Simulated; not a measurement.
**Phonon-limited resistivity of LaAg (Pm-3m)**

How good a conductor is LaAg (Pm-3m) when only phonons scatter, and how much computing does the answer need?

Program: an electronic-structure code. Level of theory: DFT PBEsol, scalar-relativistic, plane waves, PAW. Results are calculated unless marked as measured.

## (1) Set-up

It takes space group Pm-3m (No. 221, cubic). The conventional cell has a = 3.760 Å, b = 3.760 Å, c = 3.760 Å, α = 90.00°, β = 90.00°, γ = 90.00°. La has 8 Ag at 3.26 Å nearest. Ag has 8 La at 3.26 Å nearest. Farther neighbours are not listed.

Coordinates:

```cif
data_structure
_symmetry_space_group_name_H-M 'Pm-3m'
_symmetry_Int_Tables_number 221
_cell_length_a 3.7600
_cell_length_b 3.7600
_cell_length_c 3.7600
_cell_angle_alpha 90.000
_cell_angle_beta 90.000
_cell_angle_gamma 90.000
_cell_volume 53.16
loop_
_atom_site_label
_atom_site_type_symbol
_atom_site_symmetry_multiplicity
_atom_site_Wyckoff_symbol
_atom_site_fract_x
_atom_site_fract_y
_atom_site_fract_z
_atom_site_occupancy
La1 La 1 b 0.50000 0.50000 0.50000 1
Ag1 Ag 1 a 0.00000 0.00000 0.00000 1
```

## (2) Relaxing cell and atoms

The structure is brought to rest under this functional.

The input, input.yaml:

```yaml
crystal:
  lattice:
    - [3.76, 0.0, 0.0]
    - [0.0, 3.76, 0.0]
    - [0.0, 0.0, 3.76]
  atoms:
    - { symbol: La, position: [0.5, 0.5, 0.5] }
    - { symbol: Ag, position: [0.0, 0.0, 0.0] }
kpoints:
  mp_grid: { grid: [8, 8, 8] }
hamiltonian:
  xc: pbesol
scf:
  occupations: { method: gaussian, width: 0.1 }
output:
  forces: true
  stress: true
  eigenvalues: true
  write_density: true
  write_potential: true
  elf: true
  volumetric_format: npy
relax:
  adjacent_minimum: "off"
  f_tol: 0.005
  max_steps: 80
  cell: { stress_tol: 0.05 }
```

Started as:

```console
$ dft run input.yaml --threads 4 --pin off --max-ram 10240MiB --backend cpu --events-out ev --progress --plain --runs-dir out
```

Numbers of over 12 decimals in the logs are rounded to 6 here.

The program printed:

```text
Engine: dft, aarch64-unknown-linux-gnu
Pseudopotentials: kind: paw
Pseudopotential: La, paw, valence charge 11, recommended cutoff 420 eV (normal), La.paw
Pseudopotential: Ag, paw, valence charge 19, recommended cutoff 420 eV (normal), Ag.paw
Functional definition: PBEsol
  exchange = pbesol_x
  correlation = pbesol_c
Crystal: 2 atoms, lattice volume = 53.157 Å³
Basis set: ecut = 420 eV, 1021 PW (Γ), exchange–correlation on 54×54×54 points (8 copies of the dense FFT grid, shifted against one another)
Bands: 19, of which v1, the nominal top of the filled ones, is band 15 counted from 1 (14 counted from 0)
Symmetry: 48 space group operations
Space group: Pm-3m (ITA 221), of the structure as read, at distance tolerance 3.8e-5 Å
k-points: 35 of 512
Non-local potential: La, projectors of the file, l = 0: 3, l = 1: 2, l = 2: 2, l = 3: 3
Non-local potential: Ag, projectors of the file, l = 0: 3, l = 1: 2, l = 2: 2, l = 3: 1
PAW form: soft (Blöchl's): semilocal exchange-correlation on the pseudo side does not see the compensation charge
PAW frozen core: La, regenerated for the run's functional, and the local potential with it (the file was generated under x = pbe(κ = 0.804, μ = 0.219515), c = pbe(β = 0.066725))
PAW frozen core: Ag, regenerated for the run's functional, and the local potential with it (the file was generated under x = pbe(κ = 0.804, μ = 0.219515), c = pbe(β = 0.066725))
PAW one-centre angular grid: La, 590 points (default); XC on 64 Gauss nodes
PAW one-centre angular grid: Ag, 590 points (default); XC on 64 Gauss nodes
Initial density: superposition of atomic densities (neutral atoms: chi_scale 0, normalization atom), corrected by the library's trained network
Initial wavefunctions: pseudopotential atomic-orbital guess
Functional: x = pbesol(κ = 0.804, μ = 0.123457), c = pbesol(β = 0.046)
SCF iter   1: F=—  HF=-13683.990978 eV  |F-HF|=—  |Δ(HF+E_count)|=         —  Δρ=6.08e-3  dr2=1.80e-2  ethr=1.77e-3  ⟨swp⟩=3.6  Hψ=2465  notcnv=0
preconditioner: auto → Kerker (q_TF=auto, 2.480 Å⁻¹)  [metal: Δε(μ)=0.095 eV  Ē_g=8.885 eV  σ=0.100 eV  W_gap=0.45  n_scr=18 (ndim 8)  ℏωp=22.8 eV  f_vac=0.000  D(μ)=1.54/eV (n_scr^D=6)]
SCF iter   2: F=—  HF=-13683.986788 eV  |F-HF|=—  |Δ(HF+E_count)|=   4.19e-3  Δρ=2.01e-3  dr2=2.31e-3  ethr=5.99e-5  ⟨swp⟩=2.0  Hψ=1406  notcnv=0
SCF iter   3: F=—  HF=-13683.986315 eV  |F-HF|=—  |Δ(HF+E_count)|=   4.73e-4  Δρ=1.17e-3  dr2=8.99e-4  ethr=7.69e-6  ⟨swp⟩=1.1  Hψ=669  notcnv=0
SCF iter   4: F=—  HF=-13683.986016 eV  |F-HF|=—  |Δ(HF+E_count)|=   2.98e-4  Δρ=1.67e-4  dr2=1.76e-5  ethr=3.00e-6  ⟨swp⟩=2.6  Hψ=1153  notcnv=0
SCF iter   5: F=—  HF=-13683.986018 eV  |F-HF|=—  |Δ(HF+E_count)|=   1.94e-6  Δρ=4.52e-5  dr2=8.45e-7  ethr=5.86e-8  ⟨swp⟩=2.0  Hψ=947  notcnv=0
SCF iter   6: F=-13683.986018 eV  HF=-13683.986018 eV  |F-HF|=1.17e-9  |Δ(HF+E_count)|=   7.75e-8  Δρ=5.88e-6  dr2=1.61e-8  ethr=3.33e-10  ⟨swp⟩=11.9  Hψ=5148  notcnv=0
SCF 1 converged in 6 iterations: F = -13683.986018 eV  dr2 = 1.61e-8
  greatest PAW one-centre occupation: 1.001 electrons in one spin orbital (limit 2), on the Ag atom at site 1 (counted from 0), in its partial waves of l = 0
relax step   1: F+E_penalty+E_count = -13683.98601809 eV  Δ(F+E_penalty+E_count) = +0.000e0 eV  max|allowed force component| = 2.038e-30 eV/Å  Δτ_max = 0.0000 Å  P = -0.467 GPa  Ω = 53.157 Å³  (6 SCF iters, dr2 threshold 1.00e-7 eV, accepted)
Crystal: 2 atoms, lattice volume = 52.580 Å³
Initial density: handed on by an earlier stage of this run
Initial wavefunctions: those handed on with the density
iter 1 solved again at ethr=8.09e-6 eV; its pass at ethr=3.10e-3 eV (dr2=2.43e-3 eV) is discarded
SCF iter   1: F=—  HF=-13683.987337 eV  |F-HF|=—  |Δ(HF+E_count)|=         —  Δρ=1.74e-3  dr2=2.85e-3  ethr=8.09e-6  ⟨swp⟩=2.1  Hψ=4116  notcnv=0
preconditioner: auto → Kerker (q_TF=auto, 2.485 Å⁻¹)  [metal: Δε(μ)=0.056 eV  Ē_g=8.907 eV  σ=0.100 eV  W_gap=0.29  n_scr=18 (ndim 8)  ℏωp=22.9 eV  f_vac=0.000  D(μ)=1.72/eV (n_scr^D=18)]
SCF iter   2: F=—  HF=-13683.986711 eV  |F-HF|=—  |Δ(HF+E_count)|=   6.26e-4  Δρ=6.03e-4  dr2=2.29e-4  ethr=8.09e-6  ⟨swp⟩=2.0  Hψ=867  notcnv=0
SCF iter   3: F=—  HF=-13683.986654 eV  |F-HF|=—  |Δ(HF+E_count)|=   5.65e-5  Δρ=3.17e-4  dr2=6.59e-5  ethr=7.64e-7  ⟨swp⟩=1.9  Hψ=921  notcnv=0
SCF iter   4: F=—  HF=-13683.986625 eV  |F-HF|=—  |Δ(HF+E_count)|=   2.87e-5  Δρ=4.60e-5  dr2=8.60e-7  ethr=2.20e-7  ⟨swp⟩=2.1  Hψ=1021  notcnv=0
SCF iter   5: F=-13683.986625 eV  HF=-13683.986625 eV  |F-HF|=2.48e-8  |Δ(HF+E_count)|=   4.08e-8  Δρ=9.93e-6  dr2=5.42e-8  ethr=6.67e-10  ⟨swp⟩=11.2  Hψ=5507  notcnv=0
SCF 2 converged in 5 iterations: F = -13683.986625 eV  dr2 = 5.42e-8
  Residual-converged pass: ⟨swp⟩=1.1  Hψ=807  notcnv=0  max |occ|·‖R‖ = 7.0e-9 eV (tolerance 1.0e-8 eV)  dr2=5.42e-8  dr2_onsite=9.43e-9  max |Δocc| = 5.1e-10
relax step   2: F+E_penalty+E_count = -13683.98662530 eV  Δ(F+E_penalty+E_count) = -6.072e-4 eV  max|allowed force component| = 4.602e-31 eV/Å  Δτ_max = 0.0000 Å  P = +0.167 GPa  Ω = 52.580 Å³  energy of the carried Pulay correction = +5.508e-5 eV  (5 SCF iters, dr2 threshold 2.00e-7 eV, accepted)
Crystal: 2 atoms, lattice volume = 52.731 Å³
iter 1 solved again at ethr=5.37e-7 eV; its pass at ethr=3.10e-3 eV (dr2=1.61e-4 eV) is discarded
SCF iter   1: F=—  HF=-13683.986737 eV  |F-HF|=—  |Δ(HF+E_count)|=         —  Δρ=4.54e-4  dr2=1.93e-4  ethr=5.37e-7  ⟨swp⟩=2.2  Hψ=4333  notcnv=0
preconditioner: auto → Kerker (q_TF=auto, 2.484 Å⁻¹)  [metal: Δε(μ)=0.068 eV  Ē_g=8.941 eV  σ=0.100 eV  W_gap=0.33  n_scr=18 (ndim 8)  ℏωp=22.9 eV  f_vac=0.000  D(μ)=1.65/eV (n_scr^D=18)]
SCF iter   2: F=—  HF=-13683.986702 eV  |F-HF|=—  |Δ(HF+E_count)|=   3.52e-5  Δρ=1.60e-4  dr2=1.54e-5  ethr=5.37e-7  ⟨swp⟩=2.0  Hψ=874  notcnv=0
SCF iter   3: F=—  HF=-13683.986690 eV  |F-HF|=—  |Δ(HF+E_count)|=   1.26e-5  Δρ=8.29e-5  dr2=4.53e-6  ethr=5.13e-8  ⟨swp⟩=2.0  Hψ=937  notcnv=0
SCF iter   4: F=-13683.986688 eV  HF=-13683.986688 eV  |F-HF|=1.72e-8  |Δ(HF+E_count)|=   1.39e-6  Δρ=1.30e-5  dr2=6.56e-8  ethr=2.31e-10  ⟨swp⟩=8.5  Hψ=4978  notcnv=0
SCF 3 converged in 4 iterations: F = -13683.986688 eV  dr2 = 6.56e-8
relax step   3: F+E_penalty+E_count = -13683.98668815 eV  Δ(F+E_penalty+E_count) = -6.285e-5 eV  max|allowed force component| = 4.733e-30 eV/Å  Δτ_max = 0.0000 Å  P = -0.002 GPa  Ω = 52.731 Å³  energy of the carried Pulay correction = +4.066e-5 eV  (4 SCF iters, dr2 threshold 6.94e-8 eV, accepted)
Initial wavefunctions: pseudopotential atomic-orbital guess (no wavefunctions were taken with the density)
iter 1 solved again at ethr=8.30e-9 eV; its pass at ethr=3.10e-3 eV (dr2=2.49e-6 eV) is discarded
SCF iter   1: F=—  HF=-13683.986633 eV  |F-HF|=—  |Δ(HF+E_count)|=         —  Δρ=1.87e-5  dr2=7.16e-8  ethr=8.30e-9  ⟨swp⟩=4.1  Hψ=5100  notcnv=0
preconditioner: auto → Kerker (q_TF=auto, 2.484 Å⁻¹)  [metal: Δε(μ)=0.045 eV  Ē_g=8.928 eV  σ=0.100 eV  W_gap=0.24  n_scr=18 (ndim 8)  ℏωp=22.9 eV  f_vac=0.000  D(μ)=1.66/eV (n_scr^D=18)]
SCF iter   2: F=—  HF=-13683.986639 eV  |F-HF|=—  |Δ(HF+E_count)|=   6.37e-6  Δρ=1.06e-5  dr2=2.83e-8  ethr=2.39e-10  ⟨swp⟩=2.0  Hψ=791  notcnv=0
SCF iter   3: F=—  HF=-13683.986639 eV  |F-HF|=—  |Δ(HF+E_count)|=   2.53e-9  Δρ=1.25e-6  dr2=1.34e-9  ethr=9.43e-11  ⟨swp⟩=1.7  Hψ=734  notcnv=0
SCF iter   4: F=—  HF=-13683.986639 eV  |F-HF|=—  |Δ(HF+E_count)|=  2.67e-10  Δρ=4.03e-7  dr2=1.17e-10  ethr=4.45e-12  ⟨swp⟩=2.3  Hψ=1176  notcnv=0
SCF iter   5: F=-13683.986639 eV  HF=-13683.986639 eV  |F-HF|=1.46e-11  |Δ(HF+E_count)|=  2.00e-11  Δρ=2.10e-7  dr2=1.87e-11  ethr=1.00e-12  ⟨swp⟩=6.4  Hψ=3372  notcnv=0
SCF 4 converged in 5 iterations: F = -13683.986639 eV  dr2 = 1.87e-11
relax step   4: F+E_penalty+E_count = -13683.98663891 eV  Δ(F+E_penalty+E_count) = +4.924e-5 eV  max|allowed force component| = 4.142e-30 eV/Å  Δτ_max = 0.0000 Å  P = -0.001 GPa  Ω = 52.731 Å³  stress off target by 1.04e-3 GPa  SCF on the basis re-selected at this cell (its energy is not comparable with the rows above)  (5 SCF iters)
basis re-selected at this cell: Δ(F+E_penalty+E_count) = +4.924e-5 eV, ΔP = +0.001 GPa vs the last step (what re-selecting the basis moved, of the pressure what is left beyond the Pulay correction that the steps carried, after the strain that the cell walked since its last selection, with what the two solves' SCF thresholds leave and, on support functions, any second-order correction that the steps lacked; it is no m [...]
SCF converged after 5 iterations
Free energy (F): -13683.986639 eV
Harris-Foulkes:  -13683.986639 eV  (|F-HF|=1.46e-11)
Internal energy: -13683.978325 eV  (E = F + TS)
E sigma→0 (E₀):  -13683.982482 eV
Entropy (-TS):   -0.008314 eV (-4.157 meV/atom)
Fermi energy:    13.501939 eV
--- Per-component energies (eV) ---
  E_band       = -336.160206
  E_kinetic    = 719.721120
  E_local      = -3279.469261  (includes V_loc(G=0)·N_el)
  E_nonlocal   = 177.774908
  E_hartree    = 1451.403334
  E_xc         = -322.357370
  E_vxc        = -382.011178  (∫ρ·V_xc dr)
  E_paw        = -9162.194393  (= ΣΔE_a)
  E_vpaw       = -474.983048  (= ΣTr[D̂ρ^β])
  E_aug_tail   = 0.000286  (compensation charges beyond the density's cutoff)
  E_ewald      = -3269.349198
  E_core_change = 0.492249  (= ΣΔE_core)
  E_smearing   = -0.008314  (= −TS)
  E_closure    = 0.000000  (closes the sum)
  Σ components = -13683.986639   (vs F -13683.986639, Δ=0.00e0)
--- Forces (eV/Å), atoms counted from 1 ---
  atom   1  La     0.00000000    -0.00000000     0.00000000
  atom   2  Ag    -0.00000000    -0.00000000     0.00000000
  max |Σ_I F_I| component: 7.49e-30 eV/Å
--- Stress (GPa, compression-positive) ---
       -0.001042       0.000000      -0.000000
        0.000000      -0.001042      -0.000000
       -0.000000      -0.000000      -0.001042
  P = ⅓ Tr σ = -0.0010 GPa (-0.010 kbar)
--- Band table (eV; the first three rows and the last of 35) ---
  k-point 0: bands = [... 11 lower, 8.8035, 8.8035, 8.8035, 13.6629, 13.6629, 15.0891, 15.0891, 15.0891]
  k-point 1: bands = [... 11 lower, 8.8001, 8.8001, 8.8115, 13.6174, 13.7863, 14.9959, 15.0833, 15.0833]
  k-point 2: bands = [... 11 lower, 8.7948, 8.8309, 9.1556, 13.5018, 13.7689, 14.8386, 15.0511, 15.0511]
  k-point 34: bands = [... 11 lower, 9.2174, 9.2174, 11.7099, 11.7099, 11.7099, 13.5680, 15.1412, 15.1412]
--- Relaxed structure (3 steps of the walk, 3 accepted, 1 SCFs on fresh bases) ---
  F+E_penalty+E_count = -13683.98663891 eV   max|allowed force component| = 4.142e-30 eV/Å   (the final SCF, on the basis selected at the relaxed cell)
  cell:  # Å, volume = 52.7305 Å³
    - [3.749909, 0, 0]
    - [0, 3.749909, 0.0]
    - [0, 0, 3.749909]
  atoms:
    - { symbol: La, position: [0.5, 0.5, 0.5] }
    - { symbol: Ag, position: [0, 0, 0] }
```

Run time: 2.6 s. Hardware: 4 threads of Arm Neoverse V2, shared host; peak memory 0.38 GiB; 9 s of CPU time.

Relaxation path:

| step | energy less that of the first step (eV) | largest force component (eV/Å) | pressure (GPa) | volume (Å³) |
| --- | --- | --- | --- | --- |
| 1 | 0.0000 | 0.0000 | -0.47 | 53.16 |
| 2 | -0.0006 | 0.0000 | 0.17 | 52.58 |
| 3 | -0.0007 | 0.0000 | 0.00 | 52.73 |
| 4* | -0.0006 | 0.0000 | 0.00 | 52.73 |

Relaxation steps marked * repeat the geometry before them on a plane-wave basis chosen anew for their cell, so energy and pressure can jump there.

The run keeps the 48 symmetry operations that it works with, so distortions that break them were not tested.

| conventional cell, symmetrised | before | after | change |
| --- | --- | --- | --- |
| a (Å) | 3.760 | 3.750 | -0.3 % |
| b (Å) | 3.760 | 3.750 | -0.3 % |
| c (Å) | 3.760 | 3.750 | -0.3 % |
| volume (Å³/atom) | 26.58 | 26.37 | -0.8 % |

Final coordinates:

```xyz
2
Lattice="3.7499 0.0000 0.0000 0.0000 3.7499 0.0000 0.0000 0.0000 3.7499" Properties=species:S:1:pos:R:3 pbc="T T T"
La    1.8750    1.8750    1.8750
Ag    0.0000    0.0000    0.0000
```

This step gave:

```
pressure          : -0.001042 GPa
volume per atom   : 26.37 Å³
metallic on mesh  : yes
gap on the k-mesh : 0 eV
```

ELF in the ac plane at fractional y = 0.000, with atoms of Ag within 0.2 Å of it. It is the smooth field of the valence electrons, not physical close to the nuclei.

Values, 13 rows by 14 columns, each cell a mean:
```
0.77 0.68 0.54 0.35 0.24 0.26 0.31 0.33 0.30 0.25 0.25 0.41 0.57 0.71
0.60 0.55 0.43 0.29 0.24 0.28 0.32 0.33 0.31 0.27 0.24 0.33 0.46 0.56
0.39 0.35 0.29 0.25 0.27 0.29 0.28 0.27 0.29 0.29 0.27 0.26 0.31 0.37
0.25 0.24 0.25 0.28 0.29 0.25 0.20 0.18 0.21 0.27 0.29 0.27 0.24 0.24
0.26 0.27 0.29 0.29 0.25 0.17 0.11 0.10 0.12 0.19 0.26 0.29 0.28 0.26
0.31 0.32 0.32 0.27 0.20 0.11 0.06 0.05 0.07 0.13 0.21 0.29 0.32 0.32
0.33 0.33 0.32 0.27 0.19 0.11 0.06 0.05 0.07 0.12 0.21 0.29 0.33 0.33
0.27 0.28 0.30 0.29 0.23 0.15 0.09 0.08 0.10 0.17 0.25 0.30 0.30 0.28
0.23 0.24 0.26 0.29 0.28 0.23 0.17 0.15 0.18 0.24 0.28 0.28 0.25 0.24
0.34 0.31 0.27 0.25 0.28 0.29 0.26 0.25 0.27 0.29 0.28 0.25 0.28 0.32
0.53 0.48 0.38 0.27 0.25 0.29 0.31 0.32 0.31 0.28 0.25 0.30 0.41 0.49
0.73 0.65 0.52 0.34 0.24 0.26 0.31 0.33 0.30 0.25 0.25 0.39 0.55 0.67
0.84 0.74 0.57 0.38 0.25 0.25 0.31 0.33 0.29 0.24 0.26 0.44 0.61 0.77
```
Columns run along a (3.7 Å), rows up along c (3.7 Å). Atoms in or near the plane, at fractional coordinates: Ag at (0.00, 0.00).

Electrostatic potential energy in the ac plane at fractional y = 0.000, with atoms of Ag within 0.2 Å of it. With pseudopotentials it is smooth inside the atoms' cores, unlike the true potential.

Values in eV, 13 rows by 14 columns, each cell a mean:
```
-27 -26 -18  -3  10  15  17  17  16  14   8  -8 -20 -26
-22 -19 -10   4  12  15  16  16  16  15  11  -1 -13 -20
 -6  -3   4  11  14  15  16  16  16  15  14   9   2  -4
  9  10  12  14  15  15  15  15  15  15  15  14  12  10
 15  15  15  15  15  14  14  14  14  14  15  15  15  15
 17  17  16  16  15  14  13  13  13  14  15  16  16  17
 17  17  16  16  15  14  13  13  13  14  15  16  16  17
 16  16  16  15  15  14  13  13  14  14  15  16  16  16
 12  13  14  15  15  15  14  14  14  15  15  14  13  12
 -2   1   7  12  14  15  15  15  15  15  14  11   5   0
-17 -14  -6   7  13  15  16  16  16  15  12   3  -8 -15
-27 -25 -17  -2  10  15  17  17  16  14   9  -7 -19 -26
-27 -27 -20  -5   9  15  17  17  16  14   7 -11 -23 -27
```
Columns run along a (3.7 Å; values clipped at the 3rd and 97th percentile), rows up along c (3.7 Å). Atoms in or near the plane, at fractional coordinates: Ag at (0.00, 0.00).

Valence density in the ac plane at fractional y = 0.000, with atoms of Ag within 0.2 Å of it. It is the smooth field of the valence electrons, not physical close to the nuclei.

Values in e/Å³, 13 rows by 14 columns, each cell a mean:
```
16 12  5  1  0  0  0  0  0  0  0  2  7 13
 8  6  3  1  0  0  0  0  0  0  0  1  3  6
 2  1  1  0  0  0  0  0  0  0  0  0  1  2
 0  0  0  0  0  0  0  0  0  0  0  0  0  0
 0  0  0  0  0  0  0  0  0  0  0  0  0  0
 0  0  0  0  0  0  0  0  0  0  0  0  0  0
 0  0  0  0  0  0  0  0  0  0  0  0  0  0
 0  0  0  0  0  0  0  0  0  0  0  0  0  0
 0  0  0  0  0  0  0  0  0  0  0  0  0  0
 1  1  1  0  0  0  0  0  0  0  0  0  1  1
 5  4  2  1  0  0  0  0  0  0  0  1  2  4
14 10  5  1  0  0  0  0  0  0  0  2  6 11
20 14  7  2  0  0  0  0  0  0  1  3  8 16
```
Columns run along a (3.7 Å), rows up along c (3.7 Å). Atoms in or near the plane, at fractional coordinates: Ag at (0.00, 0.00).

The largest force is now zero by symmetry and the largest stress component 0.0010 GPa, small enough for phonons.

(Part 1 of 4 ends here.)

[Logs are printed without paths, hosts, clocks, repeated set-up lines and the standing remarks that a program may print on its own settings, such as how far it seeks lower states.]

[Hosts, paths, dates, database ids (printed as entryN), source tags and the programs' standing remarks are cut or masked in the printed files.]
